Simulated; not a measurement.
# TeWS monolayer, Janus under uniaxial strain along the armchair direction, normal to a, with the width clamped, part 2 of 2

Wanted: the shifts of the zone-centre modes of TeWS monolayer, Janus with strain.

DFT PBEsol, scalar-relativistic, plane waves, PAW; PAW set soft_1.

So far, highest optical mode at the zone centre (no LO-TO term) (cm⁻¹): step 5 (zone-centre response at rest) 396.

## Step 7: Zone-centre modes of the member: uniaxial strain of +5 % along the armchair direction, normal to a, with the width clamped

The zone-centre modes follow for uniaxial strain of +5 % along the armchair direction, normal to a, with the width clamped.

input.yaml reads:

```yaml
crystal:
  lattice:
    - [3.3164321266, 0.0, 0.0]
    - [-1.6582160633, 3.015720195, 0.0]
    - [0.0, 0.0, 30.4]
  atoms:
    - { symbol: W, position: [0.3354437136, 0.6708874271, 0.3325119251] }
    - { symbol: S, position: [0.6653952698, 0.3307905395, 0.3800644539] }
    - { symbol: Te, position: [0.6658276834, 0.3316553667, 0.2709762524] }
  periodic: [true, true, false]
kpoints:
  mp_grid: { grid: [9, 9, 1] }
hamiltonian:
  xc: pbesol
  pseudopotentials: { kind: paw, paw: { folder: soft_1 }, xc_functional: pbe }
scf:
  occupations: { method: fixed }
output:
  eigenvalues: true
phonons:
  method: dfpt
```

Started as:

```console
> dft run input.yaml --threads 4 --pin off --max-ram 16384MiB --backend cpu --events-out ev --progress --plain --runs-dir out
```

Numbers of over 12 decimals in the logs are rounded to 6 here.

The log of the run:

```text
zone centre: on kpoints.mp_grid the ground state, and the responses unless they are solved on pairs of k-points, stand on 25 of the mesh's 81 k-points, reduced under 2 symmetry operations, with k and −k counted as one. Each operation leaves every solved displacement unchanged or reverses it
[...]
Crystal: 3 atoms, lattice volume = 304.044 Å³
Basis set: ecut = 420 eV, 5959 PW (Γ), exchange–correlation on 48×48×432 points (8 copies of the dense FFT grid, shifted against one another)
Bands: 22, of which v1, the nominal top of the filled ones, is band 18 counted from 1 (17 counted from 0)
Symmetry: 2 space group operations
k-points: 25 of 81 (time reversal used)
[...]
SCF iter   1: F=—  HF=-18045.714101 eV  |F-HF|=—  |Δ(HF+E_count)|=         —  Δρ=1.67e-2  dr2=2.99e0  ethr=3.10e-3  ⟨swp⟩=7.7  Hψ=3364  notcnv=0  defer=46
[...]
SCF iter  14: F=-18045.221433 eV  HF=-18045.221433 eV  |F-HF|=2.55e-11  |Δ(HF+E_count)|=  2.18e-11  Δρ=6.00e-8  dr2=7.15e-11  ethr=1.00e-12  ⟨swp⟩=20.6  Hψ=6336  notcnv=0
SCF 1 converged in 14 iterations: F = -18045.221433 eV  dr2 = 7.15e-11
[...]
SCF converged after 14 iterations
Free energy (F): -18045.221433 eV
[...]
Internal energy: -18045.221433 eV  (E = F + TS)
E sigma→0 (E₀):  -18045.221433 eV
Fermi energy:    -4.936582 eV
[...]
--- Band table (eV; the first three rows and the last of 25) ---
  k-point 0: bands = [... 14 lower, -7.6388, -6.4370, -6.0296, -4.9366, -2.6528 (-2.6528°), -2.3511 (-2.3511°), -1.8983, -1.3676]
  k-point 1: bands = [... 14 lower, -7.6475, -6.6858, -6.1616, -5.1228, -2.8370, -2.5999, -2.2301, -1.4981]
  k-point 2: bands = [... 14 lower, -7.8743, -7.0436, -6.2630, -5.7162, -3.5341, -2.4895, -2.3671, -1.3204]
  k-point 24: bands = [... 14 lower, -8.5927, -7.8583, -6.8080, -5.8751, -3.7110, -2.7208, -2.3327, -1.0373]
  ° read free of the cell's end (the report's vacuum.weakly_bound_levels)
[...]
ASR residual: 1.049e-4 → 0.000e0 eV/Å²; symmetrization residual: 2.444e-5 eV/Å²
  ASR residual per site (eV/Å²): 6.23e-5 1.05e-4 4.71e-5
  Γ frequencies (cm⁻¹): 0.00 0.00 0.00 150.46 153.88 217.23 301.72 313.92 384.38
[...]
```

Wall time 44 s (4 threads of Arm Neoverse V2, shared host); peak memory 1.1 GiB.

Numbers from this step:

```
sum-rule residual before enforcement                    : 1.05e-4 eV/Å²
point group                                             : m
highest optical mode at the zone centre (no LO-TO term) : 384.4 cm⁻¹
lowest optical zone-centre mode                         : 150.5 cm⁻¹
```

Without the LO-TO term. Patterns of degenerate modes are one choice out of their space. The modes at Γ (shares of kinetic energy by element, %):

```
mode  frequency (cm⁻¹)  symmetry  W %  S %  Te %
   1               0.0  acoustic   54    9    37
   2               0.0  acoustic   54    9    37
   3               0.0  acoustic   54    9    37
   4             150.5        A'   27   11    62
   5             153.9       A''   27   11    62
   6             217.2        A'   31    6    63
   7             301.7        A'   20   79     1
   8             313.9       A''   20   80     1
   9             384.4        A'   15   85     0
```

The lowest optical mode is real, 150 cm⁻¹, and the highest lies at 384.4 cm⁻¹.

For the highest optical mode at the zone centre (no LO-TO term), step 5 gave 396 cm⁻¹; this run, with strain 5 %, gives 384 cm⁻¹ (-3 %).

## Step 8: Relaxation of a member: uniaxial strain of -3 % along the armchair direction, normal to a, with the width clamped

The cell takes a uniaxial strain of -3 % along the armchair direction, normal to a, with the width clamped. The cell is held, and the atoms relax in it.

input.yaml, the sections that differ from step 7:

```yaml
crystal:
  lattice:
    - [3.3164321266, 0.0, 0.0]
    - [-1.6582160633, 2.7859510374, 0.0]
    - [0.0, 0.0, 30.4]
  atoms:
    - { symbol: W, position: [0.3323027701, 0.6646055402, 0.3325656075] }
    - { symbol: S, position: [0.667299886, 0.3345997719, 0.38157204] }
    - { symbol: Te, position: [0.6670640106, 0.3341280212, 0.269414984] }
  periodic: [true, true, false]
scf:
  occupations: { method: gaussian, width: 0.02 }
output:
  forces: true
  stress: true
  eigenvalues: true
relax:
  adjacent_minimum: "off"
  f_tol: 0.001
  max_steps: 60
# kpoints, hamiltonian: as in step 7
# phonons: removed
```

The log of the run:

```text
[...]
Crystal: 3 atoms, lattice volume = 280.878 Å³
Basis set: ecut = 420 eV, 5597 PW (Γ), exchange–correlation on 48×48×432 points (8 copies of the dense FFT grid, shifted against one another)
Bands: 22, of which v1, the nominal top of the filled ones, is band 18 counted from 1 (17 counted from 0)
Symmetry: 2 space group operations
[...]
--- Relaxed structure (5 steps of the walk, 4 accepted, 0 SCFs on fresh bases) ---
  F+E_penalty+E_count = -18045.26796225 eV   max|allowed force component| = 8.183e-4 eV/Å
  cell:  # Å, volume = 280.8783 Å³
    - [3.3164321266, 0.0, 0.0]
    - [-1.6582160633, 2.7859510374, 0.0]
    - [0.0, 0.0, 30.4]
  atoms:
    - { symbol: W, position: [0.331744, 0.663489, 0.332578] }
    - { symbol: S, position: [0.667661, 0.335321, 0.381788] }
    - { symbol: Te, position: [0.667262, 0.334523, 0.269187] }
[key lines of the parts left out:]
SCF converged after 5 iterations
Free energy (F): -18045.267962 eV
Fermi energy:    -4.444887 eV
P = ½ c Tr σ = 2.4600 N/m
```

The job ended after 19 s (4 threads; peak memory 0.65 GiB; 73 s of CPU time).

Step by step:

```
step  energy less that of the first step (eV)  largest force component (eV/Å)
   1                                   0.0000                          0.1168
   2                                   0.0027                          0.2977
   3                                  -0.0010                          0.0163
   4                                  -0.0010                          0.0008
   5                                  -0.0010                          0.0008
```

Relaxation step 2 was tried and not accepted.

The run keeps the 2 symmetry operations that it works with, so distortions that break them were not tested.

The relaxed structure:

```cif
data_structure
_symmetry_space_group_name_H-M 'P 1'
_symmetry_Int_Tables_number 1
_cell_length_a 3.3164
_cell_length_b 3.2421
_cell_length_c 30.4000
_cell_angle_alpha 90.000
_cell_angle_beta 90.000
_cell_angle_gamma 120.761
_cell_volume 280.88
loop_
_atom_site_label
_atom_site_type_symbol
_atom_site_fract_x
_atom_site_fract_y
_atom_site_fract_z
_atom_site_occupancy
W1 W 0.33174 0.66349 0.33258 1
S2 S 0.66766 0.33532 0.38179 1
Te3 Te 0.66726 0.33452 0.26919 1
```

Numbers from this step:

```
gap on the k-mesh : 1.504 eV
area per atom     : 3.08 Å²
```

The largest force component left is 0.82 meV/Å.

## Step 9: Modes of this member: uniaxial strain of -3 % along the armchair direction, normal to a, with the width clamped

The zone-centre modes follow for uniaxial strain of -3 % along the armchair direction, normal to a, with the width clamped.

input.yaml, the sections that differ from step 8:

```yaml
crystal:
  lattice:
    - [3.3164321266, 0.0, 0.0]
    - [-1.6582160633, 2.7859510374, 0.0]
    - [0.0, 0.0, 30.4]
  atoms:
    - { symbol: W, position: [0.3317444508, 0.6634889016, 0.3325777569] }
    - { symbol: S, position: [0.6676606913, 0.3353213826, 0.3817876432] }
    - { symbol: Te, position: [0.6672615246, 0.3345230491, 0.2691872314] }
  periodic: [true, true, false]
scf:
  occupations: { method: fixed }
output:
  eigenvalues: true
phonons:
  method: dfpt
# kpoints, hamiltonian: as in step 8
# relax: removed
```

The log of the run:

```text
[...]
Crystal: 3 atoms, lattice volume = 280.878 Å³
Basis set: ecut = 420 eV, 5597 PW (Γ), exchange–correlation on 48×48×432 points (8 copies of the dense FFT grid, shifted against one another)
Bands: 22, of which v1, the nominal top of the filled ones, is band 18 counted from 1 (17 counted from 0)
Symmetry: 2 space group operations
k-points: 25 of 81 (time reversal used)
[...]
k-point 2: bands = [... 14 lower, -7.8994, -6.8879, -6.2289, -5.6430, -3.2799, -2.5430, -2.0792, -1.0771]
  k-point 24: bands = [... 14 lower, -8.5775, -7.9994, -6.9300, -5.5724, -3.5978, -2.5929, -1.9718, -0.8044]
  ° read free of the cell's end (the report's vacuum.weakly_bound_levels)
[...]
ASR residual: 5.603e-5 → 0.000e0 eV/Å²; symmetrization residual: 1.603e-5 eV/Å²
  ASR residual per site (eV/Å²): 2.25e-5 5.60e-5 5.46e-5
  Γ frequencies (cm⁻¹): 0.00 0.00 0.00 152.13 153.50 218.25 320.97 326.58 403.27
[...]
[key lines of the parts left out:]
SCF converged after 14 iterations
Free energy (F): -18045.267962 eV
Fermi energy:    -5.196942 eV
```

Wall time 44 s (4 threads); peak memory 1 GiB.

Numbers from this step:

- sum-rule residual before enforcement: 5.60e-5 eV/Å²
- highest optical mode at the zone centre (no LO-TO term): 403.3 cm⁻¹
- lowest optical zone-centre mode: 152.1 cm⁻¹

Without the LO-TO term. Patterns of degenerate modes are one choice out of their space. Modes at Γ, with each element's share of the kinetic energy:

```
mode  frequency (cm⁻¹)  symmetry  W %  S %  Te %
   1               0.0  acoustic   54    9    37
   2               0.0  acoustic   54    9    37
   3               0.0  acoustic   54    9    37
   4             152.1       A''   27   11    62
   5             153.5        A'   27   11    62
   6             218.2        A'   31    7    63
   7             321.0       A''   19   80     1
   8             326.6        A'   20   80     1
   9             403.3        A'   16   84     0
```

The lowest optical mode is real, 152 cm⁻¹, and the highest lies at 403.3 cm⁻¹.

## Step 10: The series together

The members are set side by side, also those not shown above.

Energies are extrapolated to zero smearing, and E0 is that at rest; the cell is clamped and the atoms are relaxed. State of the crystal along the series:

```
strain (%)  E - E0 (meV/atom)  gap on mesh (eV)
        -3              12.08             1.504
        -2              5.236             1.474
        -1              1.276             1.445
         0                  0              1.39
         1              1.214             1.278
         2              4.743             1.169
         3              10.42             1.064
         4              18.08            0.9621
         5              27.59            0.8648
```

Optical modes are counted from below at rest and tracked from member to member by their patterns, and modes that stay within 0.3 cm⁻¹ of each other stand once; labels, where given, are those at rest, then, where named, those of the strained cell; the cell is clamped and the atoms are relaxed. Optical modes along the series:

```
strain (%)  optical mode 1 E to A' single part (cm⁻¹)  optical mode 2 E to A'' single part (cm⁻¹)  optical mode 3 A1 to A' (cm⁻¹)  optical mode 4 E to A' single part (cm⁻¹)  optical mode 5 E to A'' single part (cm⁻¹)  optical mode 6 A1 to A' (cm⁻¹)
        -3                                      153.5                                       152.1                           218.2                                      326.6                                         321                           403.3
        -2                                      153.5                                       152.6                           218.2                                      324.4                                       320.5                           400.9
        -1                                      153.4                                       152.9                           218.1                                      321.9                                       319.9                           398.5
         0                                      153.2                                       153.2                             218                                      319.2                                       319.2                           396.1
         1                                      152.9                                       153.5                           217.9                                      316.1                                       318.3                           393.7
         2                                      152.5                                       153.7                           217.7                                      312.9                                       317.4                           391.4
         3                                      151.9                                       153.8                           217.6                                      309.4                                       316.3                             389
         4                                      151.3                                       153.9                           217.4                                      305.7                                       315.2                           386.7
         5                                      150.5                                       153.9                           217.2                                      301.7                                       313.9                           384.4
```

Value and slope at zero strain of a cubic (a lower polynomial where under five rows exist) through the rows within 2 % of rest. Slopes at rest:

```
                               mode  frequency (cm⁻¹)  shift per percent of strain (cm⁻¹)
 optical mode 1 E to A' single part             153.2                               -0.25
optical mode 2 E to A'' single part             153.2                                0.28
            optical mode 3 A1 to A'               218                               -0.11
 optical mode 4 E to A' single part             319.1                                -2.9
optical mode 5 E to A'' single part             319.2                               -0.77
            optical mode 6 A1 to A'             396.1                               -2.38
```

## Step 11: Outcome

| Property | Result |
| --- | --- |
| members | 9 |
| highest optical mode at the zone centre (no LO-TO term), at rest | 396.1 cm⁻¹ |
| optical mode 3 A1 to A', shift per percent | -0.11 cm⁻¹ |
| optical mode 4 E to A' single part, shift per percent | -2.90 cm⁻¹ |
| optical mode 5 E to A'' single part, shift per percent | -0.77 cm⁻¹ |
| optical mode 6 A1 to A', shift per percent | -2.38 cm⁻¹ |

In words: The strain lowers the symmetry: the level at 319.2 cm⁻¹ splits, into 301.7 and 313.9 cm⁻¹ at +5 %. Within 2 % of rest optical mode 1 E to A' single part bends away from a straight line, so a single slope holds only near rest. The fastest shift in the table of slopes is -2.9 cm⁻¹ for each percent (optical mode 4 E to A' single part). The width is clamped, so the contraction across the strain that a free sheet shows is left out. These are harmonic frequencies at zero temperature: anharmonic shifts, linewidths and thermal expansion are left out. Spin-orbit coupling is left out, which can matter for the heavy elements here. The starting cell was built on a prototype and not taken from a measurement. The PAW files were made for PBE; the program adapts parts of them to the functional of the run, but their partial waves stay those of PBE, an approximation that was not tested in this session. Only the zone centre was solved, so an instability at another wavevector cannot show here. In a sheet the LO-TO splitting vanishes at the zone centre, so no such term is missing here.

[Logs are printed without paths, hosts, clocks, repeated set-up lines and the standing remarks that a program may print on its own settings, such as how far it seeks lower states.]

[Hosts, paths, dates, database ids (printed as entryN), source tags and the programs' standing remarks are cut or masked in the printed files.]
